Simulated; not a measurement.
## Simulated STM of Ir(110)-(1x2)-F, shortbridge site

Aim: Tersoff-Hamann images and vacuum spectra of Ir(110)-(1x2)-F, shortbridge site.

Calculated with an electronic-structure code; plane-wave DFT, PBE, built-in PAW, in the first sound run; inputs show where later runs differ.

This is a report of a sequence of runs, with most program output left out.

### 1. The starting structure

The cell holds 11 atoms: 10 Ir and 1 F. Cell: a = 7.680 Å, b = 2.715 Å, c = 23.925 Å, α = 90.0°, β = 90.0°, γ = 90.0°. Vacuum lies along c.

### 2. Relaxing the slab

The structure is relaxed first, because levels and dipoles at a surface follow the positions of the outer atoms.

Contents of input.yaml:

```yaml
crystal:
  lattice:
    - [7.68, 0.0, 0.0]
    - [0.0, 2.7152900398, 0.0]
    - [0.0, 0.0, 23.9252425832]
  atoms:
    - { symbol: Ir, position: [0.0, 0.0, 0.3552733048] }
    - { symbol: Ir, position: [0.5, 0.0, 0.3552733048] }
    - { symbol: Ir, position: [0.25, 0.5, 0.4120186028] }
    - { symbol: Ir, position: [0.75, 0.5, 0.4120186028] }
    - { symbol: Ir, position: [0.0, 0.0, 0.4687639008] }
    - { symbol: Ir, position: [0.5, 0.0, 0.4687639008] }
    - { symbol: Ir, position: [0.25, 0.5, 0.5255091987] }
    - { symbol: Ir, position: [0.75, 0.5, 0.5255091987] }
    - { symbol: Ir, position: [0.0, 0.0, 0.5822544967] }
    - { symbol: Ir, position: [0.5, 0.0, 0.5822544967] }
    - { symbol: F, position: [0.0, 0.5, 0.6447266952] }
kpoints:
  mp_grid: { grid: [4, 10, 1] }
hamiltonian:
  xc: pbe
scf:
  occupations: { method: fermi_dirac, width: 0.1 }
  convergence: { dr2_threshold: 1.0e-08 }
efield:
  axis: 3
  dipole_correction: true
  ramp_position: 0.97
  ramp_width: 0.06
relax:
  f_tol: 0.015
  max_steps: 90
  constraints: [{ sites: [0, 1, 2, 3] }]
output:
  write_potential: true
  write_density: true
  volumetric_format: npy
```

Run with:

```bash
$ dft run input.yaml --threads 4 --pin off --max-ram 6144MiB --backend cpu --events-out ev --progress --plain --runs-dir out
```

It took 2.3 min on 4 threads of Arm Neoverse V2, shared host; peak memory 1.6 GiB.

This run has no spin polarisation although its electron count is odd.

Relaxation path:

```tsv
step	energy less that of the first step (eV)	largest force component (eV/Å)
1	0.0000	2.5318
2	-0.2007	1.5629
3	-0.3216	0.2183
4	-0.3185	0.2174
5	-0.3275	0.0239
6	-0.3275	0.0040
```

Relaxation step 4 was tried and not accepted.

Forces are held to the 4 operations that the run works with; a distortion that breaks them can't arise in this run.

The atoms that moved most (Å):

```tsv
atom	dx	dy	dz	length
F11	0.000	0.000	0.125	0.125
Ir10	0.000	0.000	-0.123	0.123
Ir8	0.005	0.000	0.070	0.071
Ir7	-0.005	0.000	0.070	0.071
Ir9	0.000	0.000	-0.049	0.049
Ir6	0.000	0.000	-0.033	0.033
```

Numbers from this step:

* energy at zero smearing: -120153.3436 eV
* work function, upper face: 6.073 eV
* work function, lower face: 4.968 eV
* dipole along the normal: -0.1274 e·Å
* step between the vacuum levels: 1.105 eV

The relaxation took 6 steps and lowered the energy by 0.33 eV; the largest force on the free atoms ends at 0.0040 eV/Å.

The work function of the upper face is 6.07 eV.

### 3. Band densities for the images

This step: plane-wave DFT, PBE, built-in PAW; Tersoff-Hamann images.

In the Tersoff-Hamann model the current follows the density of the states between the Fermi level and the bias, at the tip's place. That density is a faint tail, so the mesh is dense, empty bands are added and converged tightly, and narrow windows give the spectrum.

Contents of input.yaml:

```yaml
crystal:
  lattice:
    - [7.68, 0.0, 0.0]
    - [0.0, 2.7152900398, 0.0]
    - [0.0, 0.0, 23.9252425832]
  atoms:
    - { symbol: Ir, position: [0.0, 0.0, 0.3552733048] }
    - { symbol: Ir, position: [0.5, 0.0, 0.3552733048] }
    - { symbol: Ir, position: [0.25, 0.5, 0.4120186028] }
    - { symbol: Ir, position: [0.75, 0.5, 0.4120186028] }
    - { symbol: Ir, position: [0.0, 0.0, 0.4688406772] }
    - { symbol: Ir, position: [0.5, 0.0, 0.4673683318] }
    - { symbol: Ir, position: [0.2493210146, 0.5, 0.5284501152] }
    - { symbol: Ir, position: [0.7506789854, 0.5, 0.5284501152] }
    - { symbol: Ir, position: [0.0, 0.0, 0.5801856288] }
    - { symbol: Ir, position: [0.5, 0.0, 0.5771197709] }
    - { symbol: F, position: [0.0, 0.5, 0.6499529212] }
kpoints:
  mp_grid: { grid: [8, 22, 1] }
hamiltonian:
  xc: pbe
scf:
  occupations: { method: fermi_dirac, width: 0.05 }
  convergence: { dr2_threshold: 1.0e-09 }
  n_extra_bands: 23
efield:
  axis: 3
  dipole_correction: true
  ramp_position: 0.97
  ramp_width: 0.06
output:
  band_densities:
    - { e_range: [-0.3, 0] }
    - { e_range: [-1.0, 0] }
    - { e_range: [-2.0, 0] }
    - { e_range: [0, 0.3] }
    - { e_range: [0, 1.0] }
    - { e_range: [0, 2.0] }
    - { e_range: [-2.0, -1.8] }
    - { e_range: [-1.8, -1.6] }
    - { e_range: [-1.6, -1.4] }
    - { e_range: [-1.4, -1.2] }
    - { e_range: [-1.2, -1.0] }
    - { e_range: [-1.0, -0.8] }
    - { e_range: [-0.8, -0.6] }
    - { e_range: [-0.6, -0.4] }
    - { e_range: [-0.4, -0.2] }
    - { e_range: [-0.2, 0.0] }
    - { e_range: [0.0, 0.2] }
    - { e_range: [0.2, 0.4] }
    - { e_range: [0.4, 0.6] }
    - { e_range: [0.6, 0.8] }
    - { e_range: [0.8, 1.0] }
    - { e_range: [1.0, 1.2] }
    - { e_range: [1.2, 1.4] }
    - { e_range: [1.4, 1.6] }
    - { e_range: [1.6, 1.8] }
    - { e_range: [1.8, 2.0] }
  band_residual_tolerance: 0.0001
  dos: { projected: true, e_range: [-5, 4] }
  write_potential: true
  write_density: true
  volumetric_format: npy
basis:
  ecutwfc: "600 eV"
```

The job ended after 4.5 min (4 threads; peak memory 5.9 GiB; 18 min of CPU time).

Numbers from this step:

```
energy at zero smearing        : -120153.3724 eV
work function, upper face      : 6.057 eV
work function, lower face      : 4.962 eV
dipole along the normal        : -0.1262 e·Å
decay constant at -0.3 V       : 1.425 Å⁻¹
decay constant at -1 V         : 1.424 Å⁻¹
decay constant at -2 V         : 1.438 Å⁻¹
decay constant at +0.3 V       : 1.341 Å⁻¹
decay constant at +1 V         : 1.307 Å⁻¹
decay constant at +2 V         : 1.276 Å⁻¹
step between the vacuum levels : 1.095 eV
```

Tip height over the top atom over a1 and a2. Constant current at the density 6.641e-07 e/Å^3, sample bias +0.3 V.

Values in Å, 12 rows by 16 columns, each cell a mean:
```
3.55 3.51 3.43 3.35 3.36 3.46 3.55 3.61 3.61 3.57 3.48 3.38 3.34 3.40 3.49 3.54
3.56 3.52 3.44 3.35 3.36 3.46 3.55 3.61 3.61 3.57 3.48 3.38 3.35 3.41 3.50 3.55
3.57 3.53 3.45 3.36 3.37 3.46 3.55 3.60 3.61 3.57 3.48 3.38 3.35 3.42 3.52 3.57
3.59 3.55 3.46 3.37 3.37 3.46 3.55 3.60 3.61 3.57 3.48 3.38 3.36 3.44 3.53 3.58
3.60 3.56 3.47 3.38 3.37 3.46 3.55 3.60 3.61 3.57 3.48 3.39 3.37 3.45 3.54 3.59
3.60 3.56 3.48 3.38 3.37 3.46 3.55 3.60 3.61 3.57 3.48 3.39 3.37 3.45 3.55 3.60
3.60 3.56 3.47 3.38 3.37 3.46 3.55 3.60 3.61 3.57 3.48 3.39 3.37 3.45 3.54 3.60
3.59 3.55 3.47 3.37 3.37 3.46 3.55 3.60 3.61 3.57 3.48 3.39 3.36 3.44 3.54 3.59
3.58 3.54 3.45 3.37 3.37 3.46 3.55 3.60 3.61 3.57 3.48 3.38 3.36 3.43 3.52 3.57
3.56 3.53 3.44 3.36 3.36 3.46 3.55 3.61 3.61 3.57 3.48 3.38 3.35 3.42 3.51 3.56
3.55 3.51 3.43 3.35 3.36 3.46 3.55 3.61 3.61 3.57 3.48 3.38 3.34 3.41 3.50 3.55
3.54 3.51 3.42 3.35 3.36 3.46 3.55 3.61 3.61 3.57 3.48 3.38 3.34 3.40 3.49 3.54
```
Columns: a1 from 0 to 0.984; rows upwards: a2 from 0 to 0.958.

Tip height over the top atom over a1 and a2. Constant current at the density 1.907e-06 e/Å^3, sample bias +1 V.

Values in Å, 12 rows by 16 columns, each cell a mean:
```
3.60 3.57 3.49 3.40 3.37 3.41 3.48 3.52 3.52 3.49 3.43 3.37 3.38 3.47 3.55 3.60
3.62 3.58 3.50 3.40 3.37 3.41 3.48 3.52 3.52 3.49 3.43 3.37 3.39 3.48 3.56 3.61
3.63 3.60 3.51 3.41 3.37 3.41 3.47 3.51 3.52 3.49 3.43 3.37 3.40 3.49 3.58 3.63
3.65 3.61 3.53 3.42 3.38 3.41 3.47 3.51 3.52 3.48 3.42 3.38 3.40 3.50 3.60 3.64
3.66 3.62 3.54 3.43 3.38 3.41 3.47 3.51 3.52 3.48 3.42 3.38 3.41 3.51 3.61 3.66
3.67 3.63 3.54 3.43 3.38 3.41 3.47 3.51 3.51 3.48 3.42 3.38 3.41 3.52 3.61 3.66
3.66 3.63 3.54 3.43 3.38 3.41 3.47 3.51 3.52 3.48 3.42 3.38 3.41 3.52 3.61 3.66
3.65 3.62 3.53 3.43 3.38 3.41 3.47 3.51 3.52 3.48 3.42 3.38 3.41 3.51 3.60 3.65
3.64 3.60 3.52 3.42 3.37 3.41 3.47 3.51 3.52 3.49 3.43 3.38 3.40 3.50 3.59 3.64
3.62 3.59 3.51 3.41 3.37 3.41 3.47 3.52 3.52 3.49 3.43 3.37 3.39 3.48 3.57 3.62
3.61 3.57 3.49 3.40 3.37 3.41 3.48 3.52 3.52 3.49 3.43 3.37 3.39 3.47 3.56 3.60
3.60 3.57 3.49 3.40 3.37 3.41 3.48 3.52 3.52 3.49 3.43 3.37 3.38 3.47 3.55 3.60
```
Columns: a1 from 0 to 0.984; rows upwards: a2 from 0 to 0.958.

Tip height over the top atom over a1 and a2. Constant current at the density 3.172e-06 e/Å^3, sample bias +2 V.

Values in Å, 12 rows by 16 columns, each cell a mean:
```
3.63 3.60 3.52 3.43 3.37 3.38 3.42 3.46 3.46 3.43 3.39 3.37 3.41 3.50 3.59 3.63
3.65 3.61 3.53 3.43 3.38 3.38 3.42 3.45 3.46 3.43 3.39 3.37 3.41 3.51 3.60 3.64
3.66 3.63 3.55 3.44 3.38 3.38 3.42 3.45 3.46 3.43 3.39 3.37 3.42 3.52 3.61 3.66
3.68 3.64 3.56 3.45 3.38 3.38 3.42 3.45 3.45 3.43 3.39 3.38 3.43 3.54 3.63 3.67
3.69 3.66 3.57 3.46 3.39 3.38 3.42 3.45 3.45 3.43 3.39 3.38 3.44 3.55 3.64 3.69
3.70 3.66 3.58 3.46 3.39 3.38 3.42 3.44 3.45 3.42 3.39 3.38 3.44 3.55 3.64 3.69
3.69 3.66 3.58 3.46 3.39 3.38 3.42 3.45 3.45 3.42 3.39 3.38 3.44 3.55 3.64 3.69
3.69 3.65 3.57 3.46 3.39 3.38 3.42 3.45 3.45 3.43 3.39 3.38 3.43 3.54 3.63 3.68
3.67 3.64 3.56 3.45 3.38 3.38 3.42 3.45 3.45 3.43 3.39 3.38 3.42 3.53 3.62 3.67
3.65 3.62 3.54 3.44 3.38 3.38 3.42 3.45 3.46 3.43 3.39 3.37 3.42 3.52 3.60 3.65
3.64 3.61 3.53 3.43 3.37 3.38 3.42 3.46 3.46 3.43 3.39 3.37 3.41 3.50 3.59 3.63
3.63 3.60 3.52 3.42 3.37 3.38 3.43 3.46 3.46 3.44 3.39 3.37 3.41 3.50 3.58 3.63
```
Columns: a1 from 0 to 0.984; rows upwards: a2 from 0 to 0.958.

Tip height over the top atom over a1 and a2. Constant current at the density 9.791e-07 e/Å^3, sample bias -2 V.

Values in Å, 12 rows by 16 columns, each cell a mean:
```
3.68 3.65 3.56 3.43 3.34 3.32 3.35 3.38 3.38 3.36 3.33 3.33 3.40 3.53 3.63 3.68
3.69 3.65 3.56 3.44 3.35 3.32 3.35 3.38 3.38 3.36 3.33 3.33 3.41 3.54 3.64 3.69
3.70 3.67 3.58 3.44 3.35 3.32 3.35 3.38 3.38 3.36 3.33 3.34 3.42 3.55 3.65 3.70
3.71 3.68 3.59 3.45 3.36 3.33 3.35 3.38 3.38 3.36 3.33 3.34 3.42 3.56 3.66 3.71
3.72 3.69 3.59 3.46 3.36 3.33 3.35 3.38 3.38 3.36 3.33 3.34 3.43 3.57 3.67 3.72
3.73 3.69 3.60 3.46 3.36 3.33 3.35 3.38 3.38 3.36 3.33 3.35 3.43 3.57 3.67 3.72
3.73 3.69 3.60 3.46 3.36 3.33 3.35 3.38 3.38 3.36 3.33 3.34 3.43 3.57 3.67 3.72
3.72 3.68 3.59 3.46 3.36 3.33 3.35 3.38 3.38 3.36 3.33 3.34 3.43 3.56 3.66 3.71
3.71 3.67 3.58 3.45 3.35 3.32 3.35 3.38 3.38 3.36 3.33 3.34 3.42 3.55 3.65 3.70
3.70 3.66 3.57 3.44 3.35 3.32 3.35 3.38 3.38 3.36 3.33 3.33 3.41 3.54 3.64 3.69
3.69 3.65 3.56 3.43 3.34 3.32 3.35 3.38 3.38 3.36 3.33 3.33 3.40 3.53 3.63 3.68
3.68 3.65 3.56 3.43 3.34 3.32 3.35 3.38 3.38 3.36 3.33 3.33 3.40 3.53 3.63 3.68
```
Columns: a1 from 0 to 0.984; rows upwards: a2 from 0 to 0.958.

Density over a1 and a2. Constant height 3.5 Å over the top atom, sample bias -0.3 V.

Ten even steps from '_' (1.51 × 1e-7 e/Å³) to '@' (4.98 × 1e-7 e/Å³):
```
****==--..__________....__________..::==****
##**++--..__________....__________..::==**##
##**++--..__________....__________..::==**##
####++--..__________....__________..::==**##
%%##++--..__________....__________..--++**##
%%##**--..__________....__________..--++##%%
%%%%**==::__________....__________..--++##%%
@@%%**==::__________....__________..--++##@@
@@%%**==::__________....__________..--**%%@@
@@@@##==::__________....__________..--**%%@@
@@@@##==::__________....__________..--**%%@@
@@@@##==::__________....__________..--**%%@@
@@@@##==::__________....__________..--**%%@@
@@@@##==::__________....__________..--**%%@@
@@%%**==::__________....__________..--**%%@@
@@%%**==::__________....__________..--++##@@
%%%%**==::__________....__________..--++##%%
%%##**--..__________....__________..--++##%%
%%##++--..__________....__________..--++**##
####++--..__________....__________..::==**##
##**++--..__________....__________..::==**##
##**++--..__________....__________..::==**##
****==--..__________....__________..::==****
****==--..__________....__________..::==++**
```
Columns: a1 from 0 to 0.984; rows upwards: a2 from 0 to 0.958.

Local density of states 4 A over the top atom against energy, zero at the Fermi level; values in e/(Å³ eV):

```tsv
energy (eV)	mean over the cell	over F (atom 11)	over Ir (atom 9)
-1.90	3.5e-8	4.7e-8	4.3e-8
-1.70	2.4e-8	4.9e-8	4.9e-8
-1.50	6.7e-8	1.4e-7	1.3e-7
-1.30	5.5e-8	1.0e-7	9.4e-8
-1.10	1.3e-7	2.3e-7	2.2e-7
-0.90	1.0e-7	2.1e-7	1.9e-7
-0.70	2.5e-7	4.2e-7	3.9e-7
-0.50	1.6e-7	3.5e-7	3.0e-7
-0.30	1.3e-7	2.6e-7	1.9e-7
-0.10	2.1e-7	3.5e-7	3.1e-7
0.10	4.8e-7	6.3e-7	5.3e-7
0.30	6.0e-7	7.8e-7	7.0e-7
0.50	4.1e-7	5.8e-7	4.4e-7
0.70	3.7e-7	5.6e-7	4.8e-7
0.90	7.1e-7	1.2e-6	1.1e-6
1.10	7.5e-7	1.3e-6	1.2e-6
1.30	4.0e-7	7.2e-7	6.3e-7
1.50	2.7e-7	5.2e-7	4.3e-7
1.70	2.8e-7	4.6e-7	3.7e-7
1.90	1.4e-7	2.5e-7	2.1e-7
```

States from 0 to 2 eV. Planar mean of the window's density against height over the top atom:

```tsv
height over the top atom (Å)	planar mean of the window's density (e/Å³)
1.50	5.8e-4
1.75	3.0e-4
2.00	1.6e-4
2.25	8.1e-5
2.50	4.2e-5
2.75	2.2e-5
3.00	1.2e-5
3.25	6.0e-6
3.50	3.2e-6
3.75	1.7e-6
4.00	8.8e-7
4.25	4.7e-7
4.50	2.5e-7
4.75	1.3e-7
5.00	7.0e-8
5.25	3.8e-8
5.50	2.1e-8
5.75	1.1e-8
6.00	6.3e-9
6.25	3.7e-9
6.50	2.3e-9
6.75	1.5e-9
```

Projected DOS per atom over height of the atomic layer and energy from the Fermi level. Layers: Ir2 Ir2 Ir2 Ir2 Ir2 F from below.

Ten even steps from '_' (0.02 states/eV) to '@' (1.87 states/eV), each cell a mean:
```
__......____
____________
..........__
..........__
..........__
..........__
::--------__
####%%####__
%%******@@..
@@##++**%%..
%%++--++##__
@@++++**##..
@@****++**..
%%==++==**__
@@==++==**__
##==--==++__
@@##**####..
@@##@@**%%--
**********==
****++**++++
**%%++##**++
++##++##**@@
```
Columns: height of the atomic layer (Å) from 8.5 to 15.6 (not evenly spaced); rows upwards: energy from the Fermi level (eV) from -4.97 to 3.92.

Band density in the ca plane at fractional y = 0.500, with atoms of Ir and F within 0.2 Å of it.

Values in Å⁻³, 11 rows by 16 columns, each cell a mean:
```
0.01 0.01 0.00 0.01 0.00 0.00 0.00 0.01 0.02 0.04 0.00 0.00 0.00 0.00 0.00 0.00
0.00 0.01 0.01 0.06 0.01 0.02 0.05 0.01 0.00 0.00 0.00 0.00 0.00 0.00 0.00 0.00
0.00 0.00 0.08 0.13 0.04 0.10 0.12 0.02 0.00 0.00 0.00 0.00 0.00 0.00 0.00 0.00
0.00 0.00 0.02 0.08 0.01 0.03 0.06 0.01 0.00 0.00 0.00 0.00 0.00 0.00 0.00 0.00
0.00 0.01 0.00 0.01 0.00 0.01 0.01 0.01 0.01 0.00 0.00 0.00 0.00 0.00 0.00 0.00
0.00 0.01 0.01 0.00 0.00 0.00 0.00 0.01 0.00 0.00 0.00 0.00 0.00 0.00 0.00 0.00
0.00 0.01 0.01 0.02 0.00 0.01 0.02 0.01 0.00 0.00 0.00 0.00 0.00 0.00 0.00 0.00
0.00 0.00 0.04 0.10 0.02 0.06 0.09 0.02 0.00 0.00 0.00 0.00 0.00 0.00 0.00 0.00
0.00 0.00 0.06 0.12 0.03 0.08 0.11 0.02 0.00 0.00 0.00 0.00 0.00 0.00 0.00 0.00
0.00 0.01 0.01 0.04 0.00 0.01 0.03 0.01 0.00 0.00 0.00 0.00 0.00 0.00 0.00 0.00
0.01 0.01 0.00 0.00 0.00 0.00 0.00 0.01 0.04 0.06 0.00 0.00 0.00 0.00 0.00 0.00
```
Columns run along c (16.0 Å, from fractional 0.28 to 0.95 of the cell), rows up along a (7.7 Å). Atoms in or near the plane, at fractional coordinates: Ir at (0.41, 0.25), Ir at (0.41, 0.75), Ir at (0.53, 0.25), Ir at (0.53, 0.75), F at (0.65, 0.00).

Band density in the ca plane at fractional y = 0.500, with atoms of Ir and F within 0.2 Å of it.

Ten steps, logarithmic in the rise over the least value, from '0' (0.00 Å⁻³) to '9' (0.46 Å⁻³), each cell a mean:
```
23344443212233321123431688631000000000000000
12344433443222234322321245310000000000000000
12233345776322357753321011100000000000000000
11223467897632578976431000000000000000000000
01123479999854799998532100000000000000000000
01123479999854799998532100000000000000000000
01223456897632579976432110000000000000000000
12233334676322357743333210000000000000000000
12344433443222334333333211000000000000000000
12344443222333221233333221000000000000000000
12344443212333221234433321000000000000000000
12344433333222223233333221000000000000000000
12334334565322345543333211000000000000000000
11223345897422468864432210000000000000000000
01123468898743689987532100000000000000000000
01123579999854899998632100000000000000000000
01123468898743689987531000000000000000000000
11233456887422468864431000000000000000000000
12334334565322245532321133210000000000000000
12344433222223322222331477520000000000000000
23444443212233320123431799731000000000000000
```
Columns run along c (16.0 Å, from fractional 0.28 to 0.95 of the cell), rows up along a (7.7 Å). Atoms in or near the plane, at fractional coordinates: Ir at (0.41, 0.25), Ir at (0.41, 0.75), Ir at (0.53, 0.25), Ir at (0.53, 0.75), F at (0.65, 0.00).

Band density in the ca plane at fractional y = 0.500, with atoms of Ir and F within 0.2 Å of it.

Ten steps, logarithmic in the rise over the least value, from '0' (0.00 Å⁻³) to '9' (0.74 Å⁻³), each cell a mean:
```
23456543222344421223431698621000000000000000
23455444454333334433331255310000000000000000
12344445786432357753321011100000000000000000
11233467898643579976431000000000000000000000
01123579999854799998532100000000000000000000
01123579999854799998642100000000000000000000
11233457898633579976543210000000000000000000
12344445786422457754443321000000000000000000
13455443444333344444454321000000000000000000
23455543223444432234555421000000000000000000
23456543212444431234555431000000000000000000
23455543333344433334555421000000000000000000
12344444665323356644444321000000000000000000
12233456897422468865443210000000000000000000
01223468998744689987542110000000000000000000
01123579999854799998642100000000000000000000
01223468998744689987532000000000000000000000
12234456897532468864431000000000000000000000
12344444565333346543321133210000000000000000
23455543333344332223331477520000000000000000
23566543212444421134431799631000000000000000
```
Columns run along c (16.0 Å, from fractional 0.28 to 0.95 of the cell), rows up along a (7.7 Å). Atoms in or near the plane, at fractional coordinates: Ir at (0.41, 0.25), Ir at (0.41, 0.75), Ir at (0.53, 0.25), Ir at (0.53, 0.75), F at (0.65, 0.00).

By hand: a state at energy E under a flat barrier decays with κ = 0.512 √(barrier in eV) Å⁻¹. For the window at +0.3 V the mean barrier is 6.06 − (+0.15) = 5.91 eV, so κ = 1.25 Å⁻¹ for states at the zone centre; the fit gives 1.34 Å⁻¹. It is larger, as for states with momentum along the surface, which decay faster.

Over the biases and setpoints the corrugation runs from 0.29 to 0.42 Å.

[end of part 1 of 2]

[Logs are printed without paths, hosts, clocks, repeated set-up lines and the standing remarks that a program may print on its own settings, such as how far it seeks lower states.]

[Hosts, paths, dates, database ids (printed as entryN), source tags and the programs' standing remarks are cut or masked in the printed files.]
